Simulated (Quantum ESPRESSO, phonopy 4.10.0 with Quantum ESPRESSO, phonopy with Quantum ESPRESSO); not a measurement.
# WS2, 3 layers: zone-centre modes from displaced atoms, part 2 of 2

Is this structure of WS2, 3 layers stable at the zone centre?

Quantum ESPRESSO 7.5; DFT PBEsol+D3(BJ), plane waves, GBRV ultrasoft pseudopotentials (first level; the others are named where they enter).

So far. Step 4 (Force constants by phonopy, Quantum ESPRESSO …): The lowest optical mode at Γ lies at 18 cm⁻¹. The 6 lowest optical modes, in which whole layers slide or breathe, lie at 18, 30, 31 and 51 cm⁻¹.

## 7. Force constants by phonopy, Quantum ESPRESSO PBEsol+D2 (own cell)

Level of this step: DFT PBEsol+D2, plane waves, GBRV ultrasoft pseudopotentials (phonopy 4.10.0 with Quantum ESPRESSO).

phonons.py reads:

```python
import numpy as np
import phonopy

ph = phonopy.load('phonopy_disp.yaml', produce_fc=False, is_nac=False)
f = np.load('forces.npy')
ph.forces = f - f.mean(axis=1, keepdims=True)
ph.produce_force_constants()
ph.symmetrize_force_constants()
ph.run_qpoints([[0, 0, 0]])
print('THz', np.round(ph.qpoints.frequencies[0], 3))
ph.set_irreps([0, 0, 0], degeneracy_tolerance=0.05)
ph.show_irreps()
```

Started as:

```
$ python phonons.py
```

The log of the run:

```text
THz [-0.     0.     0.     0.546  0.546  0.887  0.943  0.943  1.512  8.884
  8.884  8.917  8.917  8.986  8.986 10.708 10.708 10.712 10.712 10.712
 10.712 12.526 12.601 12.771 13.177 13.286 13.379]

-------------------------------
  Irreducible representations
-------------------------------
q-point: [0. 0. 0.]
Point group: -6m2
Point group at q-point: -6m2

Original rotation matrices:

     1         2         3         4         5         6
 --------  --------  --------  --------  --------  --------
  1  0  0  -1  1  0   0 -1  0   1  0  0  -1  1  0   0 -1  0
  0  1  0  -1  0  0   1 -1  0   0  1  0  -1  0  0   1 -1  0
  0  0  1   0  0 -1   0  0  1   0  0 -1   0  0  1   0  0 -1

     7         8         9        10        11        12
 --------  --------  --------  --------  --------  --------
  0 -1  0   1  0  0  -1  1  0   0 -1  0   1  0  0  -1  1  0
 -1  0  0   1 -1  0   0  1  0  -1  0  0   1 -1  0   0  1  0
  0  0 -1   0  0  1   0  0 -1   0  0  1   0  0 -1   0  0  1

Transformation matrix:

 1.000  0.000  0.000
 0.000  1.000  0.000
 0.000  0.000  1.000

Rotation matrices after transformation matrix:

     E        S3        C3        sgh       C3        S3
 --------  --------  --------  --------  --------  --------
  1  0  0  -1  1  0   0 -1  0   1  0  0  -1  1  0   0 -1  0
  0  1  0  -1  0  0   1 -1  0   0  1  0  -1  0  0   1 -1  0
  0  0  1   0  0 -1   0  0  1   0  0 -1   0  0  1   0  0 -1

    C'2       sgv       C'2       sgv       C'2       sgv
 --------  --------  --------  --------  --------  --------
  0 -1  0   1  0  0  -1  1  0   0 -1  0   1  0  0  -1  1  0
 -1  0  0   1 -1  0   0  1  0  -1  0  0   1 -1  0   0  1  0
  0  0 -1   0  0  1   0  0 -1   0  0  1   0  0 -1   0  0  1

Character table:

  1 (  -0.000): Not found. Try adjusting tolerance value in IRREPS.
    ( 3,   0.0) ( 2, 180.0) ( 0,   0.0) ( 1,   0.0) ( 0,   0.0) ( 2, 180.0)
    ( 1, 180.0) ( 1,   0.0) ( 1, 180.0) ( 1,   0.0) ( 1, 180.0) ( 1,   0.0)

  4 (   0.546): E''
    ( 2,   0.0) ( 1,   0.0) ( 1, 180.0) ( 2, 180.0) ( 1, 180.0) ( 1,   0.0)
    ( 0,   0.0) ( 0,   0.0) ( 0,   0.0) ( 0,   0.0) ( 0,   0.0) ( 0,   0.0)

  6 (   0.887): A1'
    ( 1,   0.0) ( 1,   0.0) ( 1,   0.0) ( 1,   0.0) ( 1,   0.0) ( 1,   0.0)
    ( 1,   0.0) ( 1,   0.0) ( 1,   0.0) ( 1,   0.0) ( 1,   0.0) ( 1,   0.0)

  7 (   0.943): E'
    ( 2,   0.0) ( 1, 180.0) ( 1, 180.0) ( 2,   0.0) ( 1, 180.0) ( 1, 180.0)
    ( 0,   0.0) ( 0,   0.0) ( 0,   0.0) ( 0,   0.0) ( 0,   0.0) ( 0,   0.0)

  9 (   1.512): A2''
    ( 1,   0.0) ( 1, 180.0) ( 1,   0.0) ( 1, 180.0) ( 1,   0.0) ( 1, 180.0)
    ( 1, 180.0) ( 1,   0.0) ( 1, 180.0) ( 1,   0.0) ( 1, 180.0) ( 1,   0.0)

 10 (   8.884): Not found. Try adjusting tolerance value in IRREPS.
    ( 4,   0.0) ( 0,   0.0) ( 2, 180.0) ( 0,   0.0) ( 2, 180.0) ( 0,   0.0)
    ( 0,   0.0) ( 0,   0.0) ( 0,   0.0) ( 0,   0.0) ( 0,   0.0) ( 0,   0.0)

 14 (   8.986): E''
    ( 2,   0.0) ( 1,   0.0) ( 1, 180.0) ( 2, 180.0) ( 1, 180.0) ( 1,   0.0)
    ( 0,   0.0) ( 0,   0.0) ( 0,   0.0) ( 0,   0.0) ( 0,   0.0) ( 0,   0.0)

 16 (  10.708): Not found. Try adjusting tolerance value in IRREPS.
    ( 6,   0.0) ( 1, 180.0) ( 3, 180.0) ( 2,   0.0) ( 3, 180.0) ( 1, 180.0)
    ( 0,   0.0) ( 0,   0.0) ( 0,   0.0) ( 0,   0.0) ( 0,   0.0) ( 0,   0.0)

 22 (  12.526): A1'
[...]
23 (  12.601): A2''
[...]
24 (  12.771): A1'
    ( 1,   0.0) ( 1,   0.0) ( 1,   0.0) ( 1,   0.0) ( 1,   0.0) ( 1,   0.0)
    ( 1,   0.0) ( 1,   0.0) ( 1,   0.0) ( 1,   0.0) ( 1,   0.0) ( 1,   0.0)

 25 (  13.177): A2''
    ( 1,   0.0) ( 1, 180.0) ( 1,   0.0) ( 1, 180.0) ( 1,   0.0) ( 1, 180.0)
    ( 1, 180.0) ( 1,   0.0) ( 1, 180.0) ( 1,   0.0) ( 1, 180.0) ( 1,   0.0)

 26 (  13.286): A1'
    ( 1,   0.0) ( 1,   0.0) ( 1,   0.0) ( 1,   0.0) ( 1,   0.0) ( 1,   0.0)
    ( 1,   0.0) ( 1,   0.0) ( 1,   0.0) ( 1,   0.0) ( 1,   0.0) ( 1,   0.0)

 27 (  13.379): A2''
    ( 1,   0.0) ( 1, 180.0) ( 1,   0.0) ( 1, 180.0) ( 1,   0.0) ( 1, 180.0)
    ( 1, 180.0) ( 1,   0.0) ( 1, 180.0) ( 1,   0.0) ( 1, 180.0) ( 1,   0.0)
```

Numbers from this step:

```yaml
highest_optical_zone_centre_mode_no_lo_to_term: 446.3 cm⁻¹
lowest_optical_zone_centre_mode: 18.2 cm⁻¹
```

No LO-TO term; unit eigenvectors of the mass-weighted matrix. The modes at Γ (shares of kinetic energy by element, %):

```csv
mode,frequency (cm⁻¹),W %,S %
1,0.0,74,26
2,0.0,74,26
3,0.0,74,26
4,18.2,74,26
5,18.2,74,26
6,29.6,75,25
7,31.4,75,25
8,31.4,75,25
9,50.4,76,24
10,296.3,0,100
11,296.3,0,100
12,297.4,0,100
13,297.4,0,100
14,299.8,0,100
15,299.8,0,100
16,357.2,25,75
17,357.2,25,75
18,357.3,26,74
19,357.3,26,74
20,357.3,26,74
21,357.3,26,74
22,417.8,0,100
23,420.3,1,99
24,426.0,2,98
25,439.5,26,74
26,443.2,24,76
27,446.3,24,76
```

The highest optical mode goes from 445.5 cm⁻¹ in the first level to 446.3 cm⁻¹, in a cell 1.1 % larger. The 6 lowest optical modes, in which whole layers slide or breathe, lie at 18, 30, 31 and 50 cm⁻¹.

## 8. Side by side: Quantum ESPRESSO PBEsol+D3(BJ) GBRV ultrasoft 40 (own cell) and Quantum ESPRESSO PBEsol+D2 GBRV ultrasoft 40 (own cell)

Modes are matched by rank at each shared wavevector, so modes of unlike symmetry can be paired where their order differs.

Numbers from this step:

```
root-mean-square difference : 1.26 cm⁻¹
largest difference          : 1.9 cm⁻¹
```

The 12 of 24 modes that differ most. Frequencies side by side:

```csv
q (reciprocal lattice),mode,Quantum ESPRESSO PBEsol+D3(BJ) GBRV ultrasoft 40 (own cell) (cm⁻¹),Quantum ESPRESSO PBEsol+D2 GBRV ultrasoft 40 (own cell) (cm⁻¹)
0 0 0,10,297.9,296.3
0 0 0,11,297.9,296.3
0 0 0,12,299.1,297.4
0 0 0,13,299.1,297.4
0 0 0,16,358.5,357.2
0 0 0,17,358.5,357.2
0 0 0,18,359,357.3
0 0 0,19,359,357.3
0 0 0,20,359.1,357.3
0 0 0,21,359.1,357.3
0 0 0,22,419.1,417.8
0 0 0,25,441.4,439.5
```

The largest difference on the solved modes is 1.90 cm⁻¹, 0.43 % of the first level's highest frequency.

## 9. All levels side by side

Results and cost are set side by side.

Optical modes at the zone centre, no LO-TO term; the CPU times of displaced-cell rows hold their relaxation where they had one. Levels:

```csv
level,volume (Å³/atom),highest (cm⁻¹),median (cm⁻¹),lowest optical (cm⁻¹),imaginary modes,CPU time (s)
Quantum ESPRESSO PBEsol+D3(BJ) GBRV ultrasoft 40 (own cell),28.57,445.5,329.7,18,0,11737
Quantum ESPRESSO PBEsol+D2 GBRV ultrasoft 40 (own cell),28.88,446.3,328.5,18.2,0,11749
```

The highest mode spans 445.5 to 446.3 cm⁻¹ over the rows.

## 10. Outcome

```yaml
space_group_after_relaxation: P-6m2
highest_and_lowest_optical_mode_quantum_espresso_pbesol_d3_bj_gbrv_ultrasoft_40_own_cell: 446 and 18 cm⁻¹
highest_and_lowest_optical_mode_quantum_espresso_pbesol_d2_gbrv_ultrasoft_40_own_cell: 446 and 18 cm⁻¹
highest_optical_zone_centre_mode_no_lo_to_term_first_level: 445.5 cm⁻¹
```

What this shows: With Quantum ESPRESSO PBEsol+D3(BJ) the optical modes of WS2 at the zone centre run from 18 to 446 cm⁻¹, so it is stable at Γ. Each in its own relaxed cell, Quantum ESPRESSO PBEsol+D2 GBRV ultrasoft 40 misses Quantum ESPRESSO PBEsol+D3(BJ) GBRV ultrasoft 40 by 0.28 % of its highest frequency (root mean square). The rigid-layer modes lie at 18, 30, 31 and 51 cm⁻¹ with PBEsol+D3(BJ); 18, 30, 31 and 50 cm⁻¹ with PBEsol+D2. For D2 with PBEsol, pw.x's default scale, that of PBE, was used. Where modes are paired by rank, a crossing of modes can hide larger changes than these shares show. No row of the table has an imaginary mode at the zone centre; other wavevectors were not solved. These are harmonic frequencies at zero temperature: anharmonic shifts and linewidths and thermal expansion are left out. Spin-orbit coupling is left out, which can matter for the heavy elements here. The sheet is repeated along c with vacuum between and no cut of the Coulomb interaction. The slab follows the bulk's usual stacking. Volumes include the vacuum, so their changes are changes of area.

Measured cost of this study's runs, whether or not they are used above (Quantum ESPRESSO, WS2, 9 atoms, k-mesh 9×9×1), all on 4 threads of Arm Neoverse V2, shared host:

| run | level | supercell | wall time |
| --- | --- | --- | --- |
| relax cell and atoms | PBEsol+D3(BJ) | – | 27 min |
| forces on displaced supercells | PBEsol+D3(BJ) | 1×1×1 | 22 min |
| forces on displaced supercells | PBEsol+D2 | 1×1×1 | 21 min |

[Host names and launcher messages were left out of these logs when they were recorded.]

[Logs are printed without paths, hosts, clocks, repeated set-up lines and the standing remarks that a program may print on its own settings, such as how far it seeks lower states.]

[Hosts, paths, dates, database ids (printed as entryN), source tags and the programs' standing remarks are cut or masked in the printed files.]
